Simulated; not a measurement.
# AlN/LiF: band offsets and transmission through a thin layer

Is the second crystal in AlN/LiF a barrier for electrons, for holes, or both? The lead is AlN rock salt(001) and the layer set into it LiF rock salt(001), on a common net of side 2.878 Å (+0.0 % and +0.0 % against typed lattice constants near PBE's). Layer spacings come from each crystal relaxed along the normal on that net, and the joins take the mean spacing. The first steps treat the bulk crystals alone.

Main program and level: unnamed code; PBE DFT, plane waves, PAW files, in the first sound run; inputs show where later runs differ.

The structure was built from a prototype and need not be the compound's stable phase.

**1. The starting structure**

It takes space group Fm-3m (No. 225, cubic). Conventional cell: a = 4.070 Å, b = 4.070 Å, c = 4.070 Å, α = 90.00°, β = 90.00°, γ = 90.00°. F has 6 Li at 2.03 to 2.04 Å nearest. Nearest to Li lie 6 F at 2.03 to 2.04 Å. Farther neighbours and most contacts between anions are not listed.

Structure file:

```cif
data_structure
_symmetry_space_group_name_H-M 'P 1'
_symmetry_Int_Tables_number 1
_cell_length_a 2.8780
_cell_length_b 2.8780
_cell_length_c 4.0699
_cell_angle_alpha 90.000
_cell_angle_beta 90.000
_cell_angle_gamma 90.000
_cell_volume 33.71
loop_
_atom_site_label
_atom_site_type_symbol
_atom_site_fract_x
_atom_site_fract_y
_atom_site_fract_z
_atom_site_occupancy
F1 F 0.00000 0.00000 0.00000 1
Li2 Li 0.50000 0.50000 0.00000 1
F3 F 0.50000 0.50000 0.50000 1
Li4 Li 0.00000 0.00000 0.50000 1
```

**2. Relaxing along the normal, crystal LiF rock salt(001)**

The crystal is held to the common net and relaxed along the normal.

input.yaml

```yaml
crystal:
  lattice:
    - [2.878, 0.0, 0.0]
    - [0.0, 2.878, 0.0]
    - [0.0, 0.0, 4.0699253572]
  atoms:
    - { symbol: F, position: [0.0, 0.0, 0.0] }
    - { symbol: Li, position: [0.5, 0.5, 0.0] }
    - { symbol: F, position: [0.5, 0.5, 0.5] }
    - { symbol: Li, position: [0.0, 0.0, 0.5] }
kpoints:
  mp_grid: { grid: [8, 8, 6] }
scf:
  occupations: { method: fixed }
  max_iter: 120
hamiltonian:
  xc: pbe
output: {}
relax:
  f_tol: 0.01
  max_steps: 40
  cell: { fix: [a, b, angles] }
```

The run is started by

```console
$ dft run input.yaml --threads 4 --pin off --max-ram 10240MiB --backend cpu --events-out ev --progress --plain --runs-dir out
```

Numbers of over 12 decimals in the logs are rounded to 6 here.

The program printed:

```text
Engine: dft, x86_64-unknown-linux-gnu
Pseudopotentials: kind: paw
Pseudopotential: F, paw, valence charge 7, recommended cutoff 420 eV (normal), F.paw
Pseudopotential: Li, paw, valence charge 3, recommended cutoff 420 eV (normal), Li.paw
Functional definition: PBE
  parameter kappa = 0.804
  parameter beta = 0.066725
  exchange = pbe_x(kappa = kappa, mu = beta*pi^2/3)
  correlation = pbe_c(beta = beta)
Crystal: 4 atoms, lattice volume = 33.711 Å³
Basis set: ecut = 420 eV, 673 PW (Γ), exchange–correlation on 40×40×60 points (8 copies of the dense FFT grid, shifted against one another)
Bands: 14, of which v1, the nominal top of the filled ones, is band 10 counted from 1 (9 counted from 0)
Symmetry: 32 space group operations
Space group: I4/mmm (ITA 139), of the structure as read, at distance tolerance 3.2e-5 Å
k-points: 60 of 384
Non-local potential: F, projectors of the file, l = 0: 2, l = 1: 2, l = 2: 1
Non-local potential: Li, projectors of the file, l = 0: 3, l = 1: 2, l = 2: 1
PAW form: soft (Blöchl's): semilocal exchange-correlation on the pseudo side does not see the compensation charge
PAW one-centre angular grid: F, 110 points (default); XC on 64 Gauss nodes
PAW one-centre angular grid: Li, 110 points (default); XC on 64 Gauss nodes
Initial density: superposition of atomic densities (neutral atoms: chi_scale 0, normalization atom), corrected by the library's trained network
Initial wavefunctions: pseudopotential atomic-orbital guess
Functional: x = pbe(κ = 0.804, μ = 0.219515), c = pbe(β = 0.066725)
SCF iter   1: F=—  HF=-2032.341089 eV  |F-HF|=—  |Δ(HF+E_count)|=         —  Δρ=4.53e-4  dr2=8.25e-6  ethr=1.77e-3  ⟨swp⟩=3.9  Hψ=3775  notcnv=0  defer=87
preconditioner: auto → none  [insulator: Δε(μ)=8.808 eV  Ē_g=19.816 eV  n_scr=6 (ndim 8)  ℏωp=25.6 eV  f_vac=0.000  ε∞_Penn≈2.7]
SCF iter   2: F=—  HF=-2032.341441 eV  |F-HF|=—  |Δ(HF+E_count)|=   3.52e-4  Δρ=3.03e-4  dr2=1.10e-5  ethr=4.12e-8  ⟨swp⟩=2.0  Hψ=2043  notcnv=0  defer=117
SCF iter   3: F=—  HF=-2032.341503 eV  |F-HF|=—  |Δ(HF+E_count)|=   6.15e-5  Δρ=1.65e-4  dr2=3.03e-6  ethr=4.12e-8  ⟨swp⟩=2.0  Hψ=1324  notcnv=0  defer=117
SCF iter   4: F=—  HF=-2032.341519 eV  |F-HF|=—  |Δ(HF+E_count)|=   1.60e-5  Δρ=7.02e-5  dr2=9.91e-7  ethr=1.51e-8  ⟨swp⟩=2.0  Hψ=1200  notcnv=0  defer=120
iter 5 did not close the SCF: its close was put off for the readings that it lacked (scf_convergence_deferred on its scf_iter line)
SCF iter   5: F=-2032.341519 eV  HF=-2032.341519 eV  |F-HF|=3.75e-9  |Δ(HF+E_count)|=   5.38e-7  Δρ=8.66e-6  dr2=2.19e-8  ethr=4.96e-9  ⟨swp⟩=2.0  Hψ=1209  notcnv=0  defer=120
SCF iter   6: F=-2032.341519 eV  HF=-2032.341519 eV  |F-HF|=4.60e-10  |Δ(HF+E_count)|=   1.33e-8  Δρ=1.63e-6  dr2=6.42e-10  ethr=1.09e-10  ⟨swp⟩=2.0  Hψ=2507  notcnv=0
SCF 1 converged in 6 iterations: F = -2032.341519 eV  dr2 = 6.42e-10
  greatest PAW one-centre occupation: 1.000 electrons in one spin orbital (limit 2), on the Li atom at site 3 (counted from 0), in its partial waves of l = 0
relax step   1: F+E_penalty+E_count = -2032.34151916 eV  Δ(F+E_penalty+E_count) = +0.000e0 eV  max|allowed force component| = 2.090e-29 eV/Å  Δτ_max = 0.0000 Å  P = -0.102 GPa  Ω = 33.711 Å³  fix = [a, b, alpha, beta, gamma]  reactions: a -0.103, b -0.103 GPa  (6 SCF iters, dr2 threshold 1.00e-7 eV, accepted)
Crystal: 4 atoms, lattice volume = 33.705 Å³
Initial density: handed on by an earlier stage of this run
Initial wavefunctions: those handed on with the density
iter 1 solved again at ethr=1.89e-10 eV; its pass at ethr=3.10e-3 eV (dr2=3.78e-8 eV) is discarded
SCF iter   1: F=—  HF=-2032.341144 eV  |F-HF|=—  |Δ(HF+E_count)|=         —  Δρ=1.60e-5  dr2=4.55e-8  ethr=1.89e-10  ⟨swp⟩=2.0  Hψ=4221  notcnv=0  defer=15
automatic band count: iteration 1 solves 13 bands in place of 14: the levels show a gap, and the empty bands left out lie too high to hold charge; the band table lists the bands solved (type scf.n_extra_bands for more)
preconditioner: auto → none  [insulator: Δε(μ)=8.818 eV  Ē_g=19.002 eV  n_scr=6 (ndim 8)  ℏωp=25.6 eV  f_vac=0.000  ε∞_Penn≈2.8]
SCF iter   2: F=—  HF=-2032.341545 eV  |F-HF|=—  |Δ(HF+E_count)|=   4.01e-4  Δρ=1.37e-5  dr2=2.73e-8  ethr=1.89e-10  ⟨swp⟩=3.2  Hψ=1818  notcnv=0  defer=50
SCF iter   3: F=-2032.341545 eV  HF=-2032.341545 eV  |F-HF|=1.46e-9  |Δ(HF+E_count)|=   4.73e-9  Δρ=5.31e-6  dr2=4.51e-9  ethr=1.24e-10  ⟨swp⟩=3.7  Hψ=2237  notcnv=0
SCF 2 converged in 3 iterations: F = -2032.341545 eV  dr2 = 4.51e-9
relax step   2: F+E_penalty+E_count = -2032.34154482 eV  Δ(F+E_penalty+E_count) = -2.567e-5 eV  max|allowed force component| = 1.957e-30 eV/Å  Δτ_max = 0.0000 Å  P = -0.089 GPa  Ω = 33.705 Å³  energy of the carried Pulay correction = +2.262e-5 eV  fix = [a, b, alpha, beta, gamma]  reactions: a -0.094, b -0.094 GPa  (3 SCF iters, dr2 threshold 2.49e-8 eV, accepted)
Crystal: 4 atoms, lattice volume = 33.684 Å³
iter 1 solved again at ethr=1.96e-9 eV; its pass at ethr=3.10e-3 eV (dr2=3.92e-7 eV) is discarded
SCF iter   1: F=—  HF=-2032.341239 eV  |F-HF|=—  |Δ(HF+E_count)|=         —  Δρ=5.33e-5  dr2=5.43e-7  ethr=1.96e-9  ⟨swp⟩=2.1  Hψ=4227  notcnv=0
automatic band count: iteration 1 solves 13 bands in place of 14: the levels show a gap, and the empty bands left out lie too high to hold charge; the band table lists the bands solved (type scf.n_extra_bands for more)
preconditioner: auto → none  [insulator: Δε(μ)=8.822 eV  Ē_g=19.008 eV  n_scr=6 (ndim 8)  ℏωp=25.6 eV  f_vac=0.000  ε∞_Penn≈2.8]
SCF iter   2: F=—  HF=-2032.341638 eV  |F-HF|=—  |Δ(HF+E_count)|=   4.00e-4  Δρ=2.76e-5  dr2=1.21e-7  ethr=1.96e-9  ⟨swp⟩=2.0  Hψ=1496  notcnv=0  defer=52
SCF iter   3: F=—  HF=-2032.341638 eV  |F-HF|=—  |Δ(HF+E_count)|=   2.16e-8  Δρ=1.32e-5  dr2=3.03e-8  ethr=6.07e-10  ⟨swp⟩=2.0  Hψ=1260  notcnv=0  defer=53
SCF iter   4: F=-2032.341638 eV  HF=-2032.341638 eV  |F-HF|=1.16e-9  |Δ(HF+E_count)|=   4.99e-9  Δρ=2.31e-6  dr2=6.97e-10  ethr=7.88e-11  ⟨swp⟩=3.8  Hψ=2361  notcnv=0
SCF 3 converged in 4 iterations: F = -2032.341638 eV  dr2 = 6.97e-10
relax step   3: F+E_penalty+E_count = -2032.34163833 eV  Δ(F+E_penalty+E_count) = -9.351e-5 eV  max|allowed force component| = 4.331e-29 eV/Å  Δτ_max = 0.0000 Å  P = -0.041 GPa  Ω = 33.684 Å³  energy of the carried Pulay correction = +1.108e-4 eV  fix = [a, b, alpha, beta, gamma]  reactions: a -0.061, b -0.061 GPa  (4 SCF iters, dr2 threshold 1.58e-8 eV, accepted)
Initial wavefunctions: pseudopotential atomic-orbital guess (no wavefunctions were taken with the density)
iter 1 solved again at ethr=6.64e-8 eV; its pass at ethr=3.10e-3 eV (dr2=1.33e-5 eV) is discarded
SCF iter   1: F=—  HF=-2032.341105 eV  |F-HF|=—  |Δ(HF+E_count)|=         —  Δρ=2.29e-5  dr2=4.46e-8  ethr=6.64e-8  ⟨swp⟩=2.0  Hψ=5435  notcnv=0  defer=101
preconditioner: auto → none  [insulator: Δε(μ)=8.823 eV  Ē_g=19.831 eV  n_scr=6 (ndim 8)  ℏωp=25.6 eV  f_vac=0.000  ε∞_Penn≈2.7]
SCF iter   2: F=—  HF=-2032.341506 eV  |F-HF|=—  |Δ(HF+E_count)|=   4.01e-4  Δρ=1.47e-5  dr2=4.39e-8  ethr=2.23e-10  ⟨swp⟩=3.1  Hψ=1858  notcnv=0  defer=100
SCF iter   3: F=—  HF=-2032.341506 eV  |F-HF|=—  |Δ(HF+E_count)|=   4.31e-9  Δρ=5.35e-6  dr2=4.39e-9  ethr=2.20e-10  ⟨swp⟩=2.7  Hψ=1265  notcnv=0  defer=100
SCF iter   4: F=—  HF=-2032.341506 eV  |F-HF|=—  |Δ(HF+E_count)|=   5.91e-9  Δρ=1.32e-6  dr2=8.50e-11  ethr=2.19e-11  ⟨swp⟩=2.3  Hψ=1330  notcnv=0  defer=100
SCF iter   5: F=-2032.341506 eV  HF=-2032.341506 eV  |F-HF|=6.82e-12  |Δ(HF+E_count)|=  4.77e-10  Δρ=2.04e-7  dr2=4.49e-12  ethr=1.00e-12  ⟨swp⟩=4.0  Hψ=2633  notcnv=0
SCF 4 converged in 5 iterations: F = -2032.341506 eV  dr2 = 4.49e-12
relax step   4: F+E_penalty+E_count = -2032.34150606 eV  Δ(F+E_penalty+E_count) = +1.323e-4 eV  max|allowed force component| = 2.108e-29 eV/Å  Δτ_max = 0.0000 Å  P = -0.048 GPa  Ω = 33.684 Å³  fix = [a, b, alpha, beta, gamma]  reactions: a -0.066, b -0.066 GPa  stress off target by 1.35e-2 GPa on what of the cell is left free  SCF on the basis re-selected at this cell (its energy is not comparable with the rows above)  (5 SCF iters)
basis re-selected at this cell: Δ(F+E_penalty+E_count) = +1.323e-4 eV, ΔP = -0.007 GPa vs the last step (what re-selecting the basis moved, of the pressure what is left beyond the Pulay correction that the steps carried, after the strain that the cell walked since its last selection, with what the two solves' SCF thresholds leave and, on support functions, any second-order correction that the steps lacked; it is no m [...]
SCF converged after 5 iterations
Free energy (F): -2032.341506 eV
Harris-Foulkes:  -2032.341506 eV  (|F-HF|=6.82e-12)
Internal energy: -2032.341506 eV  (E = F + TS)
E sigma→0 (E₀):  -2032.341506 eV
Fermi energy:    0.759614 eV
--- Per-component energies (eV) ---
  E_band       = -239.716965
  E_kinetic    = 460.441102
  E_local      = -1299.372643  (includes V_loc(G=0)·N_el)
  E_nonlocal   = 80.637291
  E_hartree    = 455.958361
  E_xc         = -183.468133
  E_vxc        = -235.320053  (∫ρ·V_xc dr)
  E_paw        = -443.502424  (= ΣΔE_a)
  E_vpaw       = -158.023925  (= ΣTr[D̂ρ^β])
  E_aug_tail   = 0.004477  (compensation charges beyond the density's cutoff)
  E_ewald      = -1103.039537
  E_smearing   = -0.000000  (= −TS)
  E_closure    = -0.000000  (closes the sum)
  Σ components = -2032.341506   (vs F -2032.341506, Δ=0.00e0)
--- Forces (eV/Å), atoms counted from 1 ---
  atom   1  F     -0.00000000     0.00000000     0.00000000
  atom   2  Li    -0.00000000     0.00000000     0.00000000
  atom   3  F      0.00000000    -0.00000000     0.00000000
  atom   4  Li     0.00000000    -0.00000000    -0.00000000
  max |Σ_I F_I| component: 1.67e-29 eV/Å
--- Stress (GPa, compression-positive) ---
       -0.065725       0.000000      -0.000000
        0.000000      -0.065725       0.000000
       -0.000000       0.000000      -0.013495
  P = ⅓ Tr σ = -0.0483 GPa (-0.483 kbar)
--- Relaxed structure (3 steps of the walk, 3 accepted, 1 SCFs on fresh bases) ---
  F+E_penalty+E_count = -2032.34150606 eV   max|allowed force component| = 2.108e-29 eV/Å   (the final SCF, on the basis selected at the relaxed cell)
  cell:  # Å, volume = 33.6840 Å³
    - [2.878, 0, 0]
    - [0, 2.878, 0]
    - [0, 0, 4.066701]
  atoms:
    - { symbol: F, position: [0, 0, 0] }
    - { symbol: Li, position: [0.500000, 0.500000, 0] }
    - { symbol: F, position: [0.500000, 0.500000, 0.5] }
    - { symbol: Li, position: [0, 0, 0.5] }
```

Elapsed: 4.6 s, on 4 threads of AMD EPYC 7R43, shared host; peak memory 0.37 GiB; 10 s of CPU time.

Little changed from the start: no atom moved by 0.005 Å and no cell edge by 0.1 %.

This step gave:

```
free energy  : -2032.3415 eV
Fermi energy : 0.7596 eV
pressure     : -0.04831 GPa
```

**3. The bulk crystal and its band edges, crystal LiF rock salt(001)**

The band edges of this cell are searched, off the mesh as well.

Changes to input.yaml since step 2:

```diff
@@ -4,3 +4,3 @@
     - [0.0, 2.878, 0.0]
-    - [0.0, 0.0, 4.0699253572]
+    - [0.0, 0.0, 4.0667007901]
   atoms:
@@ -12,2 +12,3 @@
   mp_grid: { grid: [8, 8, 6] }
+  band_path: { path: [VBM, CBM], npoints: 24 }
 scf:
@@ -17,6 +18,7 @@
   xc: pbe
-output: {}
-relax:
-  f_tol: 0.01
-  max_steps: 40
-  cell: { fix: [a, b, angles] }
+output:
+  eigenvalues: true
+checkpoint:
+  write: LiF.run
+  compress: false
+  write_wavefunctions: false
```

The program printed:

```text
[...]
Crystal: 4 atoms, lattice volume = 33.684 Å³
Basis set: ecut = 420 eV, 673 PW (Γ)
Bands: 14, of which v1, the nominal top of the filled ones, is band 10 counted from 1 (9 counted from 0)
Symmetry: 32 space group operations
[...]
k-points: 60 of 384
[...]
SCF iter   1: F=—  HF=-2032.341082 eV  |F-HF|=—  |Δ(HF+E_count)|=         —  Δρ=4.54e-4  dr2=8.30e-6  ethr=1.77e-3  ⟨swp⟩=3.9  Hψ=3774  notcnv=0  defer=87
[...]
SCF iter   6: F=-2032.341109 eV  HF=-2032.341109 eV  |F-HF|=1.96e-10  |Δ(HF+E_count)|=   2.47e-8  Δρ=1.14e-6  dr2=3.25e-10  ethr=6.29e-11  ⟨swp⟩=3.9  Hψ=3527  notcnv=0
SCF 1 converged in 6 iterations: F = -2032.341109 eV  dr2 = 3.25e-10
[...]
NSCF: frozen V_eff on 40 k-points
[...]
SCF converged after 6 iterations
Free energy (F): -2032.341109 eV
[...]
Internal energy: -2032.341109 eV  (E = F + TS)
E sigma→0 (E₀):  -2032.341109 eV
Fermi energy:    0.759343 eV
[...]
--- Band table (eV; the first three rows and the last of 60) ---
  k-point 0: bands = [... 6 lower, -0.1956, 0.7565, 0.7583, 0.7583, 9.5822, 15.3049, 17.1059, 17.8484]
  k-point 1: bands = [... 6 lower, -0.1337, 0.5789, 0.6923, 0.6923, 9.8703, 14.6481, 17.3545, 18.2781]
  k-point 2: bands = [... 6 lower, 0.0366, 0.0839, 0.5133, 0.5133, 10.6867, 13.3188, 18.0992, 19.1079]
  k-point 59: bands = [... 6 lower, -1.2199, -1.2199, -0.0086, -0.0086, 15.5785, 15.5785, 15.5785, 15.5785]
```

It took 2.6 s on 4 threads; peak memory 0.34 GiB; 7.7 s of CPU time.

This step gave:

| Item | Value |
| --- | --- |
| free energy | -2032.3411 eV |
| Fermi energy | 0.7593 eV |
| gap on the k-mesh | 8.823 eV |
| gap on path | 8.823 eV, by band count; negative where bands overlap |
| edge places on path | 0, 0.2502 1/A along the path |

The electronic bands at the labelled points (eV, zero at the Fermi level (highest filled level under fixed occupations); # counts the bands kept):

| point | #3 | #4 | #5 | #6 |
| --- | --- | --- | --- | --- |
| VBM | -0.90 | -0.22 | -0.07 | 0.00 |
| halfway | -0.94 | -0.06 | -0.02 | 0.00 |
| CBM | -0.95 | 0.00 | 0.00 | 0.00 |

The electronic bands as a text plot (rows in eV; labels by their first letter):

```
   -0.1 |********************************************************
   -0.2 |***************
   -0.3 |
   -0.4 |
   -0.5 |
   -0.7 |
   -0.8 |
   -0.9 |********************************************************
   -1.0 |      ********************************************
   -1.1 |******
   -1.3 |
   -1.4 |
   -1.5 |
   -1.6 |
   -1.7 |
   -1.9 |
   -2.0 |
   -2.1 |
   -2.2 |
   -2.3 |
   -2.5 |
   -2.6 |
   -2.7 |
   -2.8 |********************************************************
         V                                                      C
```

The searched edges give 8.82 eV, as on the mesh.

[end of part 1 of 5]

[Logs are printed without paths, hosts, clocks, repeated set-up lines and the standing remarks that a program may print on its own settings, such as how far it seeks lower states.]

[Hosts, paths, dates, database ids (printed as entryN), source tags and the programs' standing remarks are cut or masked in the printed files.]
